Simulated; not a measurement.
# Stretching the Os chain started as a zigzag, part 2 of 4

Does stretching change the magnetism or the channel count of the Os chain started as a zigzag?

DFT PBE, plane waves, PAW; relaxation of a chain's period (the session's first sound run).

So far. Step 2 (Relaxing the period): The cell's length comes to 3.734 Å with no moment. That is -23 % against the start, more than a small adjustment.

## (3) Strain along the wire, period over the relaxed period 0.88, k-mesh 1×1×25

This step: DFT PBE, plane waves, PAW; relaxation at a fixed period.

The period is set to 0.88 times the relaxed one and the atoms relax within it: the two rows can move towards or away from each other, so bond angles take up part of the strain.

The cell differs from the one that the last finished run ended in (c 3.734 → 3.286 Å).

input.yaml

```yaml
crystal:
  lattice:
    - [9.0, 0.0, 0.0]
    - [0.0, 7.5, 0.0]
    - [0.0, 0.0, 3.2859329141]
  atoms:
    - { symbol: Os, position: [0.431651008, 0.5, 0.0], spin: 1.5 }
    - { symbol: Os, position: [0.568348992, 0.5, 0.5], spin: 1.5 }
magnetization:
  spin_polarized: true
kpoints:
  mp_grid: { grid: [1, 1, 25] }
scf:
  occupations: { method: fermi_dirac, width: 0.05 }
hamiltonian:
  xc: pbe
relax:
  max_steps: 40
```

Launch:

```sh
$ dft run input.yaml --threads 4 --pin off --max-ram 8192MiB --backend cpu --events-out ev --progress --plain --runs-dir out
```

Numbers of over 12 decimals in the logs are rounded to 6 here.

Output:

```text
[...]
Crystal: 2 atoms, lattice volume = 221.800 Å³
Basis set: ecut = 420 eV, 4381 PW (Γ), exchange–correlation on 128×108×48 points (8 copies of the dense FFT grid, shifted against one another)
Bands: 22, of which v1, the nominal top of the filled ones, is band 16 counted from 1 (15 counted from 0)
Symmetry: 8 space group operations
[...]
k-points: 13 of 25
[...]
Starting moments: Σ|m| = 3 μB on 2 of 2 sites
[...]
SCF iter   1: F=—  HF=-22756.651440 eV  |F-HF|=—  |Δ(HF+E_count)|=         —  Δρ=2.52e-2 (↑1.84e-2 ↓2.52e-2)  dr2=4.48e0  dr2_m=4.31e-1  M=1.428 μB ∫|m|=1.449 μB  β_m=0.30  ethr=3.10e-3  ⟨swp⟩=7.8  Hψ=2998  notcnv=0
[...]
SCF iter  12: F=-22759.799301 eV  HF=-22759.799301 eV  |F-HF|=3.49e-10  |Δ(HF+E_count)|=   3.00e-8  Δρ=5.11e-7 (↑5.11e-7 ↓3.64e-7)  dr2=7.13e-10  dr2_m=3.00e-10  M=0.551 μB ∫|m|=0.566 μB  ethr=1.78e-11  ⟨swp⟩=1.0  Hψ=2007  notcnv=0
SCF 1 converged in 12 iterations: F = -22759.799301 eV  dr2 = 7.13e-10
[...]
relax step   1: F+E_penalty+E_count = -22759.79930145 eV  Δ(F+E_penalty+E_count) = +0.000e0 eV  max|allowed force component| = 9.319e0 eV/Å  Δτ_max = 0.0000 Å  (12 SCF iters, dr2 threshold 2.50e-6 eV, accepted)
[...]
SCF iter   9: F=-22760.594542 eV  HF=-22760.594543 eV  |F-HF|=2.50e-7  |Δ(HF+E_count)|=   3.36e-5  Δρ=2.38e-5 (↑2.38e-5 ↓1.91e-5)  dr2=1.84e-6  dr2_m=6.77e-7  M=3.352 μB ∫|m|=3.427 μB  ethr=7.05e-8  ⟨swp⟩=1.6  Hψ=2012  notcnv=0
SCF 2 converged in 9 iterations: F = -22760.594542 eV  dr2 = 1.84e-6
[...]
relax step   2: F+E_penalty+E_count = -22760.59454230 eV  Δ(F+E_penalty+E_count) = -7.952e-1 eV  max|allowed force component| = 1.369e0 eV/Å  Δτ_max = 0.1950 Å  (9 SCF iters, dr2 threshold 1.00e-4 eV, accepted)
SCF iter   1: F=—  HF=-22760.645660 eV  |F-HF|=—  |Δ(HF+E_count)|=         —  Δρ=2.91e-3 (↑2.91e-3 ↓2.47e-3)  dr2=5.83e-3  dr2_m=1.21e-2  M=3.078 μB ∫|m|=3.154 μB  β_m=0.30  ethr=1.72e-4  ⟨swp⟩=3.0  Hψ=1468  notcnv=0
[...]
SCF iter   7: F=-22760.649615 eV  HF=-22760.649615 eV  |F-HF|=3.05e-8  |Δ(HF+E_count)|=   1.18e-5  Δρ=1.75e-5 (↑1.75e-5 ↓9.81e-6)  dr2=7.34e-7  dr2_m=2.23e-7  M=2.768 μB ∫|m|=2.832 μB  ethr=5.09e-8  ⟨swp⟩=2.0  Hψ=1919  notcnv=0
SCF 3 converged in 7 iterations: F = -22760.649615 eV  dr2 = 7.34e-7
relax step   3: F+E_penalty+E_count = -22760.64961499 eV  Δ(F+E_penalty+E_count) = -5.507e-2 eV  max|allowed force component| = 9.422e-1 eV/Å  Δτ_max = 0.0259 Å  (7 SCF iters, dr2 threshold 1.00e-4 eV, accepted)
[...]
relax step   4: F+E_penalty+E_count = -22760.77149386 eV  Δ(F+E_penalty+E_count) = -1.219e-1 eV  max|allowed force component| = 2.695e-1 eV/Å  Δτ_max = 0.0523 Å  (20 SCF iters, dr2 threshold 5.55e-5 eV, accepted)
[...]
relax step   5: F+E_penalty+E_count = -22760.75937374 eV  Δ(F+E_penalty+E_count) = +1.212e-2 eV  max|allowed force component| = 9.583e-1 eV/Å  Δτ_max = 0.0183 Å  (9 SCF iters, dr2 threshold 5.94e-6 eV, rejected (line search))
[...]
relax step   6: F+E_penalty+E_count = -22760.77263910 eV  Δ(F+E_penalty+E_count) = -1.145e-3 eV  max|allowed force component| = 1.215e-2 eV/Å  Δτ_max = 0.0040 Å  (12 SCF iters, accepted)
SCF iter   1: F=—  HF=-22760.772641 eV  |F-HF|=—  |Δ(HF+E_count)|=         —  Δρ=1.40e-5 (↑1.40e-5 ↓1.34e-5)  dr2=6.79e-7  dr2_m=1.71e-7  M=-0.000 μB ∫|m|=0.000 μB  β_m=0.65  ethr=2.48e-8  ⟨swp⟩=2.0  Hψ=1180  notcnv=0
[...]
SCF iter   5: F=-22760.772641 eV  HF=-22760.772641 eV  |F-HF|=2.40e-10  |Δ(HF+E_count)|=   1.71e-9  Δρ=1.81e-7 (↑1.61e-7 ↓1.81e-7)  dr2=4.86e-10  dr2_m=9.37e-12  M=-0.000 μB ∫|m|=0.000 μB  ethr=6.76e-12  ⟨swp⟩=1.0  Hψ=1444  notcnv=0
[...]
SCF 7 converged in 5 iterations: F = -22760.772641 eV  dr2 = 4.86e-10
relax step   7: F+E_penalty+E_count = -22760.77264137 eV  Δ(F+E_penalty+E_count) = -2.276e-6 eV  max|allowed force component| = 2.029e-4 eV/Å  Δτ_max = 0.0002 Å  (5 SCF iters, accepted)
SCF converged after 5 iterations
Magnetization: -0.0000 μB (16.0000 up, 16.0000 down)
Absolute magnetization: 0.0000 μB (∫|ρ↑−ρ↓|, with the PAW one-centre terms)
[...]
Per-site moments (μB) at R_I (Å): [(1.7824829751281907e-6, 0.905374), (1.7824829752381626e-6, 0.905374)]
Free energy (F): -22760.772641 eV
[...]
Internal energy: -22760.747207 eV  (E = F + TS)
E sigma→0 (E₀):  -22760.759924 eV
Entropy (-TS):   -0.025434 eV (-12.717 meV/atom)
Fermi energy:    -0.540774 eV
[...]
--- Forces (eV/Å), atoms counted from 1 ---
  atom   1  Os    -0.00020294     0.00000000     0.00000000
  atom   2  Os     0.00020294    -0.00000000     0.00000000
  max |Σ_I F_I| component: 2.71e-20 eV/Å
--- Relaxed structure (7 steps of the walk, 6 accepted, 0 SCFs on fresh bases) ---
  F+E_penalty+E_count = -22760.77264137 eV   max|allowed force component| = 2.029e-4 eV/Å
  atoms:
    - { symbol: Os, position: [0.419148, 0.500000, 0.0] }
    - { symbol: Os, position: [0.580852, 0.500000, 0.5] }
```

Elapsed: 14 s, on 4 threads of Arm Neoverse V2, shared host; peak memory 0.53 GiB.

Step by step:

| step | energy less that of the first step (eV) | largest force component (eV/Å) |
| --- | --- | --- |
| 1 | 0.0000 | 9.3189 |
| 2 | -0.7952 | 1.3687 |
| 3 | -0.8503 | 0.9422 |
| 4 | -0.9722 | 0.2695 |
| 5 | -0.9601 | 0.9583 |
| 6 | -0.9733 | 0.0121 |
| 7 | -0.9733 | 0.0002 |

Relaxation step 5 was tried and not accepted.

The run keeps the 8 symmetry operations that it works with, so distortions that break them were not tested.

The atoms that moved most (Å):

```
atom      dx     dy     dz  length
 Os1  -0.113  0.000  0.000   0.113
 Os2   0.113  0.000  0.000   0.113
```

Final coordinates:

```xyz
2
Lattice="9.0000 0.0000 0.0000 0.0000 7.5000 0.0000 0.0000 0.0000 3.2859" Properties=species:S:1:pos:R:3
Os    3.7723    3.7500    0.0000
Os    5.2277    3.7500    1.6430
```

This step gave:

```yaml
energy_at_zero_smearing: -22760.7599 eV
```

The relaxation ends 487 meV an atom lower, with a largest force component of 2.0e-4 eV/Å. The starting moments have collapsed: the run ends non-magnetic.

## (4) The chain at a fixed length, period over the relaxed period 0.88, k-mesh 1×1×25

This step: DFT PBE, plane waves, PAW; channels and complex bands of a perfect chain.

The period is set to 0.88 times the relaxed one: the two rows can move towards or away from each other, so bond angles take up part of the strain.

input.yaml, the sections that differ from step 3:

```yaml
crystal:
  lattice:
    - [9.0, 0.0, 0.0]
    - [0.0, 7.5, 0.0]
    - [0.0, 0.0, 3.2859329141]
  atoms:
    - { symbol: Os, position: [0.4191478253, 0.5, 0.0], spin: 1.5 }
    - { symbol: Os, position: [0.5808521747, 0.5, 0.5], spin: 1.5 }
output:
  transmission:
    e_range: [-2, 2]
    de: 0.035
    kmesh: [1, 1]
    reduced_basis: true
    leads: [[0, 0]]
  stress: true
# magnetization, kpoints, scf, hamiltonian: as in step 3
# relax: removed
```

Output:

```text
[...]
Crystal: 2 atoms, lattice volume = 221.800 Å³
Basis set: ecut = 420 eV, 4381 PW (Γ)
Bands: 22, of which v1, the nominal top of the filled ones, is band 16 counted from 1 (15 counted from 0)
Symmetry: 8 space group operations
[...]
k-points: 13 of 25
[...]
Starting moments: Σ|m| = 3 μB on 2 of 2 sites
[...]
SCF iter   1: F=—  HF=-22760.984709 eV  |F-HF|=—  |Δ(HF+E_count)|=         —  Δρ=3.01e-2 (↑2.74e-2 ↓3.01e-2)  dr2=4.47e0  dr2_m=1.08e0  M=0.207 μB ∫|m|=0.237 μB  β_m=0.30  ethr=3.10e-3  ⟨swp⟩=6.6  Hψ=2702  notcnv=0
[...]
SCF iter  14: F=-22760.772680 eV  HF=-22760.772680 eV  |F-HF|=2.47e-10  |Δ(HF+E_count)|=  2.47e-10  Δρ=1.74e-7 (↑1.74e-7 ↓1.16e-7)  dr2=3.28e-10  dr2_m=3.36e-12  M=0.000 μB ∫|m|=0.000 μB  ethr=2.25e-12  ⟨swp⟩=1.2  Hψ=1649  notcnv=0
SCF 1 converged in 14 iterations: F = -22760.772680 eV  dr2 = 3.28e-10
[...]
transmission: 10 of 60 steps passed
transmission: 15 of 60 steps passed
[...]
transmission: 60 of 60 steps passed
SCF converged after 14 iterations
Magnetization: 0.0000 μB (16.0000 up, 16.0000 down)
Absolute magnetization: 0.0000 μB (∫|ρ↑−ρ↓|, with the PAW one-centre terms)
[...]
Per-site moments (μB) at R_I (Å): [(3.7395063742783867e-6, 0.905374), (3.739506374265782e-6, 0.905374)]
Free energy (F): -22760.772680 eV
[...]
Internal energy: -22760.747245 eV  (E = F + TS)
E sigma→0 (E₀):  -22760.759962 eV
Entropy (-TS):   -0.025435 eV (-12.718 meV/atom)
Fermi energy:    -0.540781 eV
[...]
--- Stress (GPa, compression-positive) ---
        0.123470      -0.000000      -0.000000
       -0.000000      -0.200572      -0.000000
       -0.000000      -0.000000       4.658890
  P = ⅓ Tr σ = 1.5273 GPa (15.273 kbar)
--- Band table (eV; the first three rows and the last of 26) ---
  k-point 0 ↑: bands = [... 12 lower, -3.6555, -3.2966, -1.5273, -0.8099, -0.3488, 0.1152, 0.2258, 1.2892, ... 2 higher]
  k-point 1 ↑: bands = [... 12 lower, -3.6708, -3.2856, -1.4799, -0.7836, -0.3429, 0.1058, 0.1701, 1.3814, ... 2 higher]
  k-point 2 ↑: bands = [... 12 lower, -3.7162, -3.2528, -1.3501, -0.7157, -0.3156, 0.0478, 0.0729, 1.5888, ... 2 higher]
  k-point 12 ↓: bands = [... 12 lower, -3.2822, -2.9836, -1.5806, -1.4136, -0.0307, 0.0019, 0.7119, 1.2511, ... 2 higher]
--- Transmission ---
  basis      : 595 plane waves across, 5 finite elements along
  points     : 1, standing for a mesh of 1 x 1
  filling    : by the input's occupations and mesh, since the crystals that have channels conduct as metals do. If one of these is a semiconductor, that mesh has misplaced its level
  energies   : 115 from -2.000000 to 1.990000 eV about the Fermi level, 0.035000 eV apart; the leads are filled to 0.000000 eV, and channels, transmission and decay are at -0.005000 eV
  crystal 0  : Os2, at the sites [0, 0], period 3.2859 Å: whole cells are its period
    offset         : up to 0.0000 Å between an atom of the period and one for which it stands
    filled         : 25.2 meV over the level at which it is neutral
    channels       : 2.000000e0 up, 2.000000e0 down
    conductance    : 2.3994e14 S/m² at 300 K; may be off by some 0.0 % by where its bands' edges are placed, 6.3 % from the distance to neutral
```

Elapsed: 41 s, on 4 threads; peak memory 0.68 GiB.

This step gave:

| Item | Value |
| --- | --- |
| energy at zero smearing | -22760.7600 eV |
| channels at the energy nearest the Fermi level, spin up | 2 |
| channels at the energy nearest the Fermi level, spin down | 2 |
| conductance of the lead as this run defines it | 2.090 G₀ |
| band gap | 0 eV |

Open channels of the lead against energy, zero at the Fermi level:

```
energy (eV)  spin up  spin down
      -2.00        0          0
      -1.90        0          0
      -1.79        0          0
      -1.69        0          0
      -1.58        0          0
      -1.48        0          0
      -1.37        0          0
      -1.23        2          2
      -1.12        2          2
      -1.02        2          2
      -0.92        3          3
      -0.81        3          3
      -0.70        3          3
      -0.60        3          3
      -0.49        3          3
      -0.39        3          3
      -0.28        3          3
      -0.18        4          4
      -0.07        2          2
      -0.01        2          2
       0.07        2          2
       0.17        2          2
       0.28        5          5
       0.38        5          5
       0.48        5          5
       0.59        3          3
       0.69        4          4
       0.80        3          3
       0.91        3          3
       1.01        3          3
       1.11        3          3
       1.22        3          3
       1.36        3          3
       1.47        3          3
       1.57        3          3
       1.68        3          3
       1.78        3          3
       1.89        4          4
       1.99        4          4
```

At the computed energy nearest the Fermi level there are 2 spin-up and 2 spin-down channels, and the thermal average gives 2.09 G₀.

## (5) At a strained period, period over the relaxed period 0.92, k-mesh 1×1×24

This step: DFT PBE, plane waves, PAW; relaxation at a fixed period.

The period is set to 0.92 times the relaxed one and the atoms relax within it: the two rows can move towards or away from each other, so bond angles take up part of the strain.

The cell differs from the one that the last finished run ended in (c 3.286 → 3.435 Å).

input.yaml, the sections that differ from step 4:

```yaml
crystal:
  lattice:
    - [9.0, 0.0, 0.0]
    - [0.0, 7.5, 0.0]
    - [0.0, 0.0, 3.4352935011]
  atoms:
    - { symbol: Os, position: [0.431651008, 0.5, 0.0], spin: 1.5 }
    - { symbol: Os, position: [0.568348992, 0.5, 0.5], spin: 1.5 }
kpoints:
  mp_grid: { grid: [1, 1, 24] }
relax:
  max_steps: 40
# magnetization, scf, hamiltonian: as in step 4
# output: removed
```

Output:

```text
[...]
Crystal: 2 atoms, lattice volume = 231.882 Å³
Basis set: ecut = 420 eV, 4525 PW (Γ), exchange–correlation on 128×108×48 points (8 copies of the dense FFT grid, shifted against one another)
Bands: 22, of which v1, the nominal top of the filled ones, is band 16 counted from 1 (15 counted from 0)
Symmetry: 8 space group operations
[...]
k-points: 13 of 24
[...]
--- Forces (eV/Å), atoms counted from 1 ---
  atom   1  Os     0.00557674     0.00000000     0.00000000
  atom   2  Os    -0.00557674     0.00000000     0.00000000
  max |Σ_I F_I| component: 0.00e0 eV/Å
--- Relaxed structure (6 steps of the walk, 5 accepted, 0 SCFs on fresh bases) ---
  F+E_penalty+E_count = -22761.03613623 eV   max|allowed force component| = 5.577e-3 eV/Å
  atoms:
    - { symbol: Os, position: [0.423627, 0.5, 0.0] }
    - { symbol: Os, position: [0.576373, 0.5, 0.5] }
[key lines of the parts left out:]
SCF converged after 4 iterations
Magnetization: 0.5072 μB (16.2536 up, 15.7464 down)
Free energy (F): -22761.036136 eV
Fermi energy:    -0.538951 eV
```

Wall time 11 s (4 threads); peak memory 0.53 GiB; 42 s of CPU time.

Relaxation path:

```
step  energy less that of the first step (eV)  largest force component (eV/Å)
   1                                   0.0000                          5.3281
   2                                   0.0683                          2.4054
   3                                  -0.3513                          0.6291
   4                                  -0.3580                          0.1188
   5                                  -0.3582                          0.0056
   6                                  -0.3582                          0.0056
```

Relaxation step 2 was tried and not accepted.

The run keeps the 8 symmetry operations that it works with, so distortions that break them were not tested.

The atoms that moved most (Å):

```csv
atom,dx,dy,dz,length
Os1,-0.072,0.000,0.000,0.072
Os2,0.072,0.000,0.000,0.072
```

Final coordinates:

```cif
data_structure
_symmetry_space_group_name_H-M 'P 1'
_symmetry_Int_Tables_number 1
_cell_length_a 9.0000
_cell_length_b 7.5000
_cell_length_c 3.4353
_cell_angle_alpha 90.000
_cell_angle_beta 90.000
_cell_angle_gamma 90.000
_cell_volume 231.88
loop_
_atom_site_label
_atom_site_type_symbol
_atom_site_fract_x
_atom_site_fract_y
_atom_site_fract_z
_atom_site_occupancy
Os1 Os 0.42363 0.50000 0.00000 1
Os2 Os 0.57637 0.50000 0.50000 1
```

The relaxation ends 179 meV an atom lower, with a largest force component of 0.0056 eV/Å.

## (6) At a set period, period over the relaxed period 0.92, k-mesh 1×1×24

This step: DFT PBE, plane waves, PAW; channels and complex bands of a perfect chain.

The period is set to 0.92 times the relaxed one: the two rows can move towards or away from each other, so bond angles take up part of the strain.

input.yaml, the sections that differ from step 5:

```yaml
crystal:
  lattice:
    - [9.0, 0.0, 0.0]
    - [0.0, 7.5, 0.0]
    - [0.0, 0.0, 3.4352935011]
  atoms:
    - { symbol: Os, position: [0.4236267439, 0.5, 0.0], spin: 0.12 }
    - { symbol: Os, position: [0.5763732561, 0.5, 0.5], spin: 0.12 }
output:
  transmission:
    e_range: [-2, 2]
    de: 0.035
    kmesh: [1, 1]
    reduced_basis: true
    leads: [[0, 0]]
  stress: true
# magnetization, kpoints, scf, hamiltonian: as in step 5
# relax: removed
```

Output:

```text
[...]
Crystal: 2 atoms, lattice volume = 231.882 Å³
Basis set: ecut = 420 eV, 4525 PW (Γ)
Bands: 21, of which v1, the nominal top of the filled ones, is band 16 counted from 1 (15 counted from 0)
Symmetry: 8 space group operations
[...]
k-points: 13 of 24
[...]
Starting moments: Σ|m| = 0.24 μB on 2 of 2 sites
[...]
--- Transmission ---
  basis      : 595 plane waves across, 5 finite elements along
  points     : 1, standing for a mesh of 1 x 1
[...]
crystal 0  : Os2, at the sites [0, 0], period 3.4353 Å: whole cells are its period
[...]
filled         : 3.2 meV under the level at which it is neutral
    channels       : 2.000000e0 up, 4.000000e0 down
[...]
[key lines of the parts left out:]
SCF converged after 17 iterations
Magnetization: 0.5072 μB (16.2536 up, 15.7464 down)
Free energy (F): -22761.036163 eV
Fermi energy:    -0.538962 eV
P = ⅓ Tr σ = 1.2117 GPa (12.117 kbar)
```

It took 49 s on 4 threads; peak memory 0.67 GiB.

At the computed energy nearest the Fermi level there are 2 spin-up and 4 spin-down channels, and the thermal average gives 2.88 G₀.

## (7) Strain along the wire, period over the relaxed period 0.96, k-mesh 1×1×23

This step: DFT PBE, plane waves, PAW; relaxation at a fixed period.

The period is set to 0.96 times the relaxed one and the atoms relax within it: the two rows can move towards or away from each other, so bond angles take up part of the strain.

The cell differs from the one that the last finished run ended in (c 3.435 → 3.585 Å).

input.yaml, the sections that differ from step 6:

```yaml
crystal:
  lattice:
    - [9.0, 0.0, 0.0]
    - [0.0, 7.5, 0.0]
    - [0.0, 0.0, 3.5846540881]
  atoms:
    - { symbol: Os, position: [0.431651008, 0.5, 0.0], spin: 1.5 }
    - { symbol: Os, position: [0.568348992, 0.5, 0.5], spin: 1.5 }
kpoints:
  mp_grid: { grid: [1, 1, 23] }
relax:
  max_steps: 40
# magnetization, scf, hamiltonian: as in step 6
# output: removed
```

Output:

```text
[...]
Crystal: 2 atoms, lattice volume = 241.964 Å³
Basis set: ecut = 420 eV, 4693 PW (Γ), exchange–correlation on 128×108×48 points (8 copies of the dense FFT grid, shifted against one another)
Bands: 22, of which v1, the nominal top of the filled ones, is band 16 counted from 1 (15 counted from 0)
Symmetry: 8 space group operations
[...]
k-points: 12 of 23
[...]
--- Forces (eV/Å), atoms counted from 1 ---
  atom   1  Os     0.00002994     0.00000000     0.00000000
  atom   2  Os    -0.00002994     0.00000000     0.00000000
  max |Σ_I F_I| component: 0.00e0 eV/Å
--- Relaxed structure (5 steps of the walk, 3 accepted, 0 SCFs on fresh bases) ---
  F+E_penalty+E_count = -22761.22998932 eV   max|allowed force component| = 2.994e-5 eV/Å
  atoms:
    - { symbol: Os, position: [0.427584, 0.5, 0.0] }
    - { symbol: Os, position: [0.572416, 0.5, 0.5] }
[key lines of the parts left out:]
SCF converged after 6 iterations
Magnetization: 0.7892 μB (16.3946 up, 15.6054 down)
Free energy (F): -22761.229989 eV
Fermi energy:    -0.669322 eV
```

Elapsed: 9 s, on 4 threads; peak memory 0.53 GiB; 34 s of CPU time.

Relaxation path:

```csv
step,energy less that of the first step (eV),largest force component (eV/Å)
1,0.0000,2.2511
2,0.0270,2.4165
3,-0.0817,0.0261
4,-0.0816,0.0571
5,-0.0817,0.0000
```

Relaxation steps 2, 4 were tried and not accepted.

The run keeps the 8 symmetry operations that it works with, so distortions that break them were not tested.

The atoms that moved most (Å):

| atom | dx | dy | dz | length |
| --- | --- | --- | --- | --- |
| Os1 | -0.037 | 0.000 | 0.000 | 0.037 |
| Os2 | 0.037 | 0.000 | 0.000 | 0.037 |

The relaxed structure:

```xyz
2
Lattice="9.0000 0.0000 0.0000 0.0000 7.5000 0.0000 0.0000 0.0000 3.5847" Properties=species:S:1:pos:R:3
Os    3.8483    3.7500    0.0000
Os    5.1517    3.7500    1.7923
```

The relaxation ends 41 meV an atom lower, with a largest force component of 3.0e-5 eV/Å.

(Continued in part 3 of 4.)

[Logs are printed without paths, hosts, clocks, repeated set-up lines and the standing remarks that a program may print on its own settings, such as how far it seeks lower states.]

[Hosts, paths, dates, database ids (printed as entryN), source tags and the programs' standing remarks are cut or masked in the printed files.]
